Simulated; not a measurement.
## The gap of GeH5CI3N2 (CH(NH2)2GeI3): a ladder of methods and an error budget

The study climbs from cheap functionals to G0W0 on GeH5CI3N2 (CH(NH2)2GeI3) and then asks what each convergence step is worth.

Program: an electronic-structure code. Level of theory: density functionals, hybrids, G0W0, plane waves, PAW. Results are calculated unless marked as measured.

Report form: the programs' logs are mostly left out.

The structure was built from a prototype and need not be the compound's stable phase.

In doubt: the program warns that the response may not be converged on this k-mesh (step 8), which bears on dielectric and field responses.

### 1. Starting point

The cell holds 12 atoms: 1 C, 5 H, 2 N, 1 Ge and 3 I. Cell: a = 6.150 Å, b = 6.150 Å, c = 6.150 Å, α = 90.0°, β = 90.0°, γ = 90.0°. It derives from C1Ge1H5I3N2.

Structure file:

```cif
data_structure
_symmetry_space_group_name_H-M 'P1'
_symmetry_Int_Tables_number 1
_cell_length_a 6.1500
_cell_length_b 6.1500
_cell_length_c 6.1500
_cell_angle_alpha 90.000
_cell_angle_beta 90.000
_cell_angle_gamma 90.000
_cell_volume 232.61
loop_
_atom_site_label
_atom_site_type_symbol
_atom_site_symmetry_multiplicity
_atom_site_Wyckoff_symbol
_atom_site_fract_x
_atom_site_fract_y
_atom_site_fract_z
_atom_site_occupancy
C1 C 1 a 0.00496 0.93312 0.01288 1
H1 H 1 a 0.01785 0.75954 0.04631 1
N1 N 1 a 0.80994 0.01363 0.98884 1
N2 N 1 a 0.18580 0.04370 0.00012 1
H2 H 1 a 0.67699 0.91649 0.00122 1
H3 H 1 a 0.33152 0.96885 0.02086 1
H4 H 1 a 0.78666 0.17356 0.95753 1
H5 H 1 a 0.18521 0.20544 0.96948 1
Ge1 Ge 1 a 0.50000 0.50000 0.50000 1
I1 I 1 a 0.50000 0.50000 0.00000 1
I2 I 1 a 0.50000 0.00000 0.50000 1
I3 I 1 a 0.00000 0.50000 0.50000 1
```

The start is a generated structure, not a measured one. At the settings of the band run the largest force is still 0.05 eV/Å. Spin-orbit coupling is left out unless a step names it.

### 2. Relaxing the structure

A relaxation at this level of theory: leftover forces would pass straight into the levels.

This step: DFT, PBE-D3(BJ), plane waves, PAW; PAW set soft_1.

Input file input.yaml:

```yaml
crystal:
  lattice:
    - [6.1500415, 0.0, 0.0]
    - [0.0, 6.1500415, 0.0]
    - [0.0, 0.0, 6.1500415]
  atoms:
    - { symbol: C, position: [0.0049642077, 0.9331173633, 0.0128801066] }
    - { symbol: H, position: [0.0178475088, 0.7595409966, 0.0463070498] }
    - { symbol: "N", position: [0.8099405732, 0.0136294344, 0.988841997] }
    - { symbol: "N", position: [0.1858043916, 0.0436985399, 0.0001179116] }
    - { symbol: H, position: [0.6769942967, 0.9164911666, 0.0012222692] }
    - { symbol: H, position: [0.3315157737, 0.9688528847, 0.0208579135] }
    - { symbol: H, position: [0.7866621168, 0.1735589938, 0.9575281859] }
    - { symbol: H, position: [0.1852073726, 0.2054426143, 0.9694845436] }
    - { symbol: Ge, position: [0.5, 0.5, 0.5] }
    - { symbol: I, position: [0.5, 0.5, 0.0] }
    - { symbol: I, position: [0.5, 0.0, 0.5] }
    - { symbol: I, position: [0.0, 0.5, 0.5] }
kpoints:
  mp_grid: { grid: [4, 4, 4] }
hamiltonian:
  xc: pbe
  dispersion: d3bj
  pseudopotentials: { kind: paw, paw: { folder: soft_1 } }
scf:
  occupations: { method: fermi_dirac, width: 0.02 }
relax:
  f_tol: 0.02
  max_steps: 100
  cell: {}
```

The run is started by

```console
$ dft run input.yaml --threads 2 --pin off --max-ram 92160MiB --backend cuda --events-out ev --progress --plain --runs-dir out --devices 1 --max-vram 13GiB
```

It took 4.1 min on 1 × NVIDIA H100 80GB HBM3 (shared by 6 runs) with 2 threads of AMD EPYC 7R13 (Zen 3), shared host; peak memory 1 GiB.

Step by step (22 of 57):

| step | energy less that of the first step (eV) | largest force component (eV/Å) | pressure (GPa) | volume (Å³) |
| --- | --- | --- | --- | --- |
| 1 | 0.0000 | 0.7376 | -0.38 | 232.61 |
| 4 | -0.1287 | 0.2476 | 0.07 | 224.19 |
| 6 | -0.1880 | 0.2286 | 0.09 | 227.26 |
| 9 | -0.3092 | 0.4309 | -0.08 | 238.80 |
| 12 | -0.3487 | 0.4553 | -0.17 | 242.63 |
| 14 | -0.3781 | 0.0699 | -0.07 | 240.35 |
| 17 | -0.4227 | 0.1894 | 0.21 | 239.76 |
| 20 | -0.4391 | 0.1116 | 0.01 | 238.92 |
| 22 | -0.4477 | 0.2245 | -0.31 | 237.45 |
| 25 | -0.4573 | 0.2042 | -0.36 | 237.10 |
| 28 | -0.4567 | 0.2868 | -0.65 | 236.42 |
| 30 | -0.4669 | 0.0880 | -0.17 | 237.33 |
| 33 | -0.4687 | 0.1329 | -0.33 | 236.85 |
| 36 | -0.4721 | 0.0189 | -0.05 | 237.07 |
| 38 | -0.4733 | 0.0448 | -0.09 | 236.89 |
| 41 | -0.4745 | 0.0161 | 0.03 | 236.90 |
| 44 | -0.4754 | 0.0148 | -0.02 | 236.81 |
| 46 | -0.4756 | 0.0154 | -0.02 | 236.82 |
| 49* | -0.4955 | 0.0162 | 0.08 | 236.82 |
| 52 | -0.4934 | 0.2273 | 0.20 | 239.68 |
| 54 | -0.4997 | 0.0287 | -0.02 | 237.82 |
| 57* | -0.5008 | 0.0057 | -0.01 | 237.94 |

Relaxation steps marked * repeat the geometry before them on a plane-wave basis chosen anew for their cell, so energy and pressure can jump there. Other such steps can lie between the rows shown. Relaxation steps 9, 12, 19, 28, 33, 40, 45, 47 and 1 more were tried and not accepted.

| cell as run | before | after | change |
| --- | --- | --- | --- |
| a (Å) | 6.150 | 6.267 | +1.9 % |
| b (Å) | 6.150 | 6.256 | +1.7 % |
| c (Å) | 6.150 | 6.189 | +0.6 % |
| α (°) | 90.00 | 95.39 | +6.0 % |
| β (°) | 90.00 | 81.86 | -9.0 % |
| γ (°) | 90.00 | 96.47 | +7.2 % |
| volume (Å³/atom) | 19.38 | 19.83 | +2.3 % |

The atoms that moved most (Å, as changes of fractional coordinates times the final cell):

| atom | dx | dy | dz | length |
| --- | --- | --- | --- | --- |
| H6 | -1.249 | -0.733 | 1.223 | 1.895 |
| H5 | 0.650 | 0.990 | -1.387 | 1.823 |
| H7 | 1.483 | 0.307 | -0.575 | 1.619 |
| H2 | -1.206 | 0.404 | -0.293 | 1.306 |
| H8 | 0.365 | -0.768 | 0.989 | 1.304 |
| N3 | 0.658 | 0.512 | -0.707 | 1.093 |
| N4 | -0.406 | -0.498 | 0.757 | 0.993 |
| Ge9 | 0.317 | -0.383 | 0.242 | 0.553 |

### 3. PBE bands

The cheap functional maps the bands first; the places of the edges decide which points the dearer methods must see.

This step: DFT, PBE, plane waves, PAW; PAW set soft_1.

Input file input.yaml:

```yaml
crystal:
  lattice:
    - [6.2426137081, -0.3443275199, 0.4347831511]
    - [-0.3443275199, 6.2402452605, -0.2809554538]
    - [0.4347831511, -0.2809554538, 6.167609325]
  atoms:
    - { symbol: C, position: [-0.0492809021, 0.9526303513, 0.0035782316] }
    - { symbol: H, position: [-0.1702687633, 0.8124871798, 0.0144984382] }
    - { symbol: "N", position: [0.9282474159, 0.0968389941, 0.8696992283] }
    - { symbol: "N", position: [0.1078122436, -0.0347414838, 0.1247833199] }
    - { symbol: H, position: [0.8054394521, 1.0719696822, -0.2256096269] }
    - { symbol: H, position: [0.1103539889, 0.8485623988, 0.2291842558] }
    - { symbol: H, position: [1.0348900245, 0.2315550375, 0.8495162952] }
    - { symbol: H, position: [0.2267996913, 0.0914858156, 1.121637322] }
    - { symbol: Ge, position: [0.545235766, 0.4425746641, 0.5334087402] }
    - { symbol: I, position: [0.4580414767, 0.4824488501, -0.0157041641] }
    - { symbol: I, position: [0.5123656971, -0.0020323141, 0.4973282727] }
    - { symbol: I, position: [-0.0106998495, 0.5205528182, 0.4949196644] }
kpoints:
  mp_grid: { grid: [4, 4, 4] }
  band_path:
    path:
      - [[0.0, 0.0, 0.0], [0.5, 0.0, 0.0], [0.5, 0.5, 0.0], [0.0, 0.0, 0.0], [0.5, 0.5, 0.5], [0.5, 0.0, 0.0]]
      - [[0.5, 0.5, 0.0], [0.5, 0.5, 0.5]]
    npoints: 10
hamiltonian:
  xc: pbe
  pseudopotentials: { kind: paw, paw: { folder: soft_1 } }
scf:
  occupations: { method: fermi_dirac, width: 0.02 }
  n_extra_bands: 8
output:
  eigenvalues: true
  forces: true
  stress: true
  write_density: true
  write_potential: true
  elf: true
  volumetric_format: npy
```

Elapsed: 12 s, on 1 × NVIDIA H100 80GB HBM3 (shared by 6 runs) with 2 threads; peak memory 1.1 GiB; 16 s of CPU time.

Numbers from this step:

| Quantity | Value |
| --- | --- |
| pressure | 0.9801 GPa |
| filled bands | 42 |
| gap | 1.577 eV |
| valence top at | R |
| conduction bottom at | k = (0.500, 0.500, 0.450) |
| least direct gap | 1.578 eV |

The gap is indirect, with the least direct gap 0.001 eV higher.

Electronic bands along the path, in eV, zero at the top of the highest nominally filled band:

| point | band 39 | band 40 | band 41 | band 42 | band 43 | band 44 | band 45 | band 46 |
| --- | --- | --- | --- | --- | --- | --- | --- | --- |
| Γ | -1.26 | -1.06 | -0.92 | -0.81 | 3.01 | 3.34 | 4.08 | 4.21 |
| halfway | -1.34 | -1.13 | -1.03 | -0.92 | 3.07 | 3.29 | 3.97 | 4.43 |
| X | -1.43 | -1.23 | -0.98 | -0.74 | 2.48 | 3.14 | 4.07 | 4.58 |
| halfway | -1.43 | -1.20 | -0.99 | -0.61 | 2.31 | 3.21 | 3.39 | 4.28 |
| M | -1.50 | -1.38 | -0.71 | -0.31 | 1.90 | 2.35 | 3.28 | 4.28 |
| halfway | -1.36 | -1.21 | -1.04 | -0.95 | 3.09 | 3.17 | 3.69 | 4.10 |
| Γ | -1.26 | -1.06 | -0.92 | -0.81 | 3.01 | 3.34 | 4.08 | 4.21 |
| halfway | -1.36 | -1.11 | -0.91 | -0.75 | 2.80 | 3.15 | 3.45 | 3.68 |
| R | -0.88 | -0.63 | -0.60 | 0.00 | 1.58 | 1.91 | 2.14 | 3.11 |
| halfway | -1.24 | -1.00 | -0.92 | -0.49 | 2.11 | 3.14 | 3.25 | 3.55 |
| X | -1.43 | -1.23 | -0.98 | -0.74 | 2.48 | 3.14 | 4.07 | 4.58 |
| jump to M | -1.50 | -1.38 | -0.71 | -0.31 | 1.90 | 2.35 | 3.28 | 4.28 |
| halfway | -1.08 | -0.96 | -0.69 | -0.22 | 1.73 | 2.15 | 3.19 | 3.31 |
| R | -0.88 | -0.63 | -0.60 | 0.00 | 1.58 | 1.91 | 2.14 | 3.11 |

Valence density in the ab plane at fractional z = 0.004, with atoms of C and H and I within 0.2 Å of it. It is the smooth field of the valence electrons, not physical close to the nuclei.

Ten steps, logarithmic in the rise over the least value, from '0' (0 e/Å³) to '9' (12 e/Å³), each cell a mean:
```
65432000000002455
54421000000013565
32210000000014654
11000000000013432
00000112221111110
00001233432100000
00001357763210000
00012479984210000
00012489974210000
00012367753100000
00001234332100000
10001122211000011
10000011000000122
21111000000001233
32221100000001344
54432100000002355
```
Columns run along a (6.3 Å), rows up along b (6.3 Å). Atoms in or near the plane, at fractional coordinates: C at (0.95, 0.95), H at (0.83, 0.81), I at (0.46, 0.48).

ELF in the ab plane at fractional z = 0.004, with atoms of C and H and I within 0.2 Å of it. It is the smooth field of the valence electrons, not physical close to the nuclei.

Ten even steps from '0' (0.02 × 1e-1) to '9' (9.97 × 1e-1), each cell a mean:
```
58776300000013630
67875100000048984
45652000110069997
11210025652039996
00001478876203762
00015777777620000
00147764357751000
00267632236762000
00267632236762000
00157753357741000
00037776777510001
20013677775100244
20000135541003665
20012100100015776
31245300000014787
45566300000002564
```
Columns run along a (6.3 Å), rows up along b (6.3 Å). Atoms in or near the plane, at fractional coordinates: C at (0.95, 0.95), H at (0.83, 0.81), I at (0.46, 0.48).

### 4. PBE+SOC

The many-body steps leave out spin-orbit coupling, so its effect is taken from a two-component run, with twice the bands.

This step: DFT, PBE with spin-orbit coupling, plane waves, PAW; PAW set soft_1.

Edit input.yaml of step 3 so:

```diff
@@ -22,11 +22,17 @@
     path:
-      - [[0.0, 0.0, 0.0], [0.5, 0.0, 0.0], [0.5, 0.5, 0.0], [0.0, 0.0, 0.0], [0.5, 0.5, 0.5], [0.5, 0.0, 0.0]]
-      - [[0.5, 0.5, 0.0], [0.5, 0.5, 0.5]]
-    npoints: 10
+      - [0.0, 0.0, 0.0]
+      - [0.5, 0.0, 0.0]
+      - [0.5, 0.5, 0.0]
+      - [0.5, 0.5, 0.5]
+      - [0.5, 0.5, 0.45]
+    npoints: 1
 hamiltonian:
   xc: pbe
-  pseudopotentials: { kind: paw, paw: { folder: soft_1 } }
+  pseudopotentials: { kind: paw_fr, paw: { folder: soft_1 } }
 scf:
-  occupations: { method: fermi_dirac, width: 0.02 }
-  n_extra_bands: 8
+  occupations: { method: fixed }
+  n_extra_bands: 16
+magnetization:
+  noncollinear: true
+  spin_orbit: true
 output:
@@ -35,5 +41 @@
   stress: true
-  write_density: true
-  write_potential: true
-  elf: true
-  volumetric_format: npy
```

Run time: 15 s. Hardware: 1 × NVIDIA H100 80GB HBM3 (shared by 6 runs) with 2 threads; peak memory 1.1 GiB.

This step gave:

```yaml
pressure: 1.026 GPa
gap: 1.414 eV
valence_top_at: k = (0.500, 0.500, 0.450)
conduction_bottom_at: k = (0.500, 0.500, 0.450)
least_direct_gap: 1.414 eV
```

The gap stands −0.16 eV against PBE.

### 5. r2SCAN

r2SCAN sits between gradient functionals and hybrids in what it does to gaps, at little more than semilocal cost.

This step: DFT, r2SCAN, plane waves, PAW; PAW set soft_1.

Edit input.yaml of step 4 so:

```diff
@@ -29,10 +29,7 @@
 hamiltonian:
-  xc: pbe
-  pseudopotentials: { kind: paw_fr, paw: { folder: soft_1 } }
+  xc: r2scan
+  pseudopotentials: { kind: paw, paw: { folder: soft_1 } }
 scf:
   occupations: { method: fixed }
-  n_extra_bands: 16
-magnetization:
-  noncollinear: true
-  spin_orbit: true
+  n_extra_bands: 8
 output:
```

The job ended after 9.5 s (1 × NVIDIA H100 80GB HBM3 (shared by 6 runs) with 2 threads; peak memory 1.3 GiB; 14 s of CPU time).

Numbers from this step:

* pressure: -0.2891 GPa
* gap: 1.771 eV
* valence top at: R
* conduction bottom at: R
* least direct gap: 1.771 eV

The gap stands +0.19 eV against PBE.

### 6. HSE06

The screened hybrid is the usual rung above semilocal functionals: a quarter of exact exchange, cut off beyond a few ångström.

This step: DFT, HSE06, plane waves, PAW; PAW set soft_1.

Edit input.yaml of step 5 so:

```diff
@@ -19,3 +19,3 @@
 kpoints:
-  mp_grid: { grid: [4, 4, 4] }
+  mp_grid: { grid: [2, 2, 2] }
   band_path:
@@ -29,3 +29,3 @@
 hamiltonian:
-  xc: r2scan
+  xc: hse06
   pseudopotentials: { kind: paw, paw: { folder: soft_1 } }
@@ -36,3 +36 @@
   eigenvalues: true
-  forces: true
-  stress: true
```

Elapsed: 16 s, on 1 × NVIDIA H100 80GB HBM3 (shared by 6 runs) with 2 threads; peak memory 1.3 GiB.

This step gave:

```yaml
gap: 2.155 eV
valence_top_at: R
conduction_bottom_at: R
least_direct_gap: 2.155 eV
```

The gap stands +0.58 eV against PBE.

### 7. HSE06+SOC

This step: DFT, HSE06 with spin-orbit coupling, plane waves, PAW; PAW set soft_1.

Edit input.yaml of step 6 so:

```diff
@@ -30,7 +30,14 @@
   xc: hse06
-  pseudopotentials: { kind: paw, paw: { folder: soft_1 } }
+  pseudopotentials: { kind: paw_fr, paw: { folder: soft_1 } }
 scf:
-  occupations: { method: fixed }
-  n_extra_bands: 8
+  occupations: { method: fermi_dirac, width: 0.02 }
+  n_extra_bands: 16
+magnetization:
+  noncollinear: true
+  spin_orbit: true
 output:
   eigenvalues: true
+  write_density: true
+  write_potential: true
+  elf: true
+  volumetric_format: npy
```

Elapsed: 2 min, on 1 × NVIDIA H100 80GB HBM3 (shared by 6 runs) with 2 threads; peak memory 2 GiB.

Numbers from this step:

```yaml
gap: 2.004 eV
valence_top_at: k = (0.500, 0.500, 0.450)
conduction_bottom_at: k = (0.500, 0.500, 0.450)
least_direct_gap: 2.004 eV
```

The gap stands −0.15 eV against HSE06.

### 8. Dielectric tensor

ε∞ sets how strongly the crystal screens. Perturbation theory gives it with local fields and without a sum over empty bands.

This step: dielectric response by perturbation theory, PBE, plane waves, PAW; PAW set soft_1.

Edit input.yaml of step 7 so:

```diff
@@ -19,25 +19,8 @@
 kpoints:
-  mp_grid: { grid: [2, 2, 2] }
-  band_path:
-    path:
-      - [0.0, 0.0, 0.0]
-      - [0.5, 0.0, 0.0]
-      - [0.5, 0.5, 0.0]
-      - [0.5, 0.5, 0.5]
-      - [0.5, 0.5, 0.45]
-    npoints: 1
+  mp_grid: { grid: [4, 4, 4] }
 hamiltonian:
-  xc: hse06
-  pseudopotentials: { kind: paw_fr, paw: { folder: soft_1 } }
+  xc: pbe
+  pseudopotentials: { kind: paw, paw: { folder: soft_1 } }
 scf:
-  occupations: { method: fermi_dirac, width: 0.02 }
-  n_extra_bands: 16
-magnetization:
-  noncollinear: true
-  spin_orbit: true
-output:
-  eigenvalues: true
-  write_density: true
-  write_potential: true
-  elf: true
-  volumetric_format: npy
+  occupations: { method: fixed }
+dielectric: {}
```

It took 3.9 min on 1 × NVIDIA H100 80GB HBM3 (shared by 6 runs) with 2 threads; peak memory 19 GiB; 6.8 min of CPU time.

This step gave:

```yaml
stated_error_of_eps_infinity: 0.046
```

One over ε∞ averages 0.20, somewhat under the quarter of exact exchange in PBE0.

High-frequency dielectric tensor:

```
 5.02  0.13 -0.03
 0.13  5.17 -0.09
-0.03 -0.09  5.10
```

### 9. G0W0, 4×4×4 mesh, 202 empty bands, screening to 52 eV, PAW set soft_1 files

G0W0 replaces the xc potential by the self-energy, built once from these orbitals. Only a window of levels is corrected, while the sums run over the empty bands that the input names. This step takes PAW set soft_1 files.

This step: G0W0 on PBE, plane waves, PAW; PAW set soft_1.

Edit input.yaml of step 8 so:

```diff
@@ -25,2 +25,7 @@
   occupations: { method: fixed }
-dielectric: {}
+gw:
+  n_empty_bands: 202
+  ecut_chi: 52
+  qp_bands: [v4, c4]
+  qp_kpoints: band_edges
+  screening: { model: contour_deformation }
```

Elapsed: 73 s, on 1 × NVIDIA H100 80GB HBM3 (shared by 6 runs) with 2 threads; peak memory 2.1 GiB.

Numbers from this step:

- bands summed: 244
- RPA ε∞ on this mesh (eigenvalues): 4.977, 5.142, 5.536
- plane waves in the screening matrix: 201
- G0W0 gap on the mesh: 2.261 eV
- k of the valence top: -0.5, -0.5, -0.5
- k of the conduction bottom: -0.5, -0.5, -0.5
- starting gap on the mesh: 1.578 eV
- least direct G0W0 gap on the computed points: 2.261 eV

The gap on the mesh goes from 1.58 eV to 2.26 eV, a correction of +0.68 eV. Between the two edge states, bare exchange in place of the xc potential would open the gap by 4.60 eV, and correlation takes back 3.91 eV.

(Part 1 of 2 ends here.)

[Paths, hosts, dates, memory and timing lines, banners, echoed tables and standing remarks are left out of the program output.]

[Logs are printed without paths, hosts, clocks, repeated set-up lines and the standing remarks that a program may print on its own settings, such as how far it seeks lower states.]

[Runs of the session that timed out or met a known fault of the program may be left out.]

[Cells called generated may have been cut or substituted from an entry of the Crystallography Open Database or the Materials Project.]

[Hosts, paths, dates, database ids (printed as entryN), source tags and the programs' standing remarks are cut or masked in the printed files.]
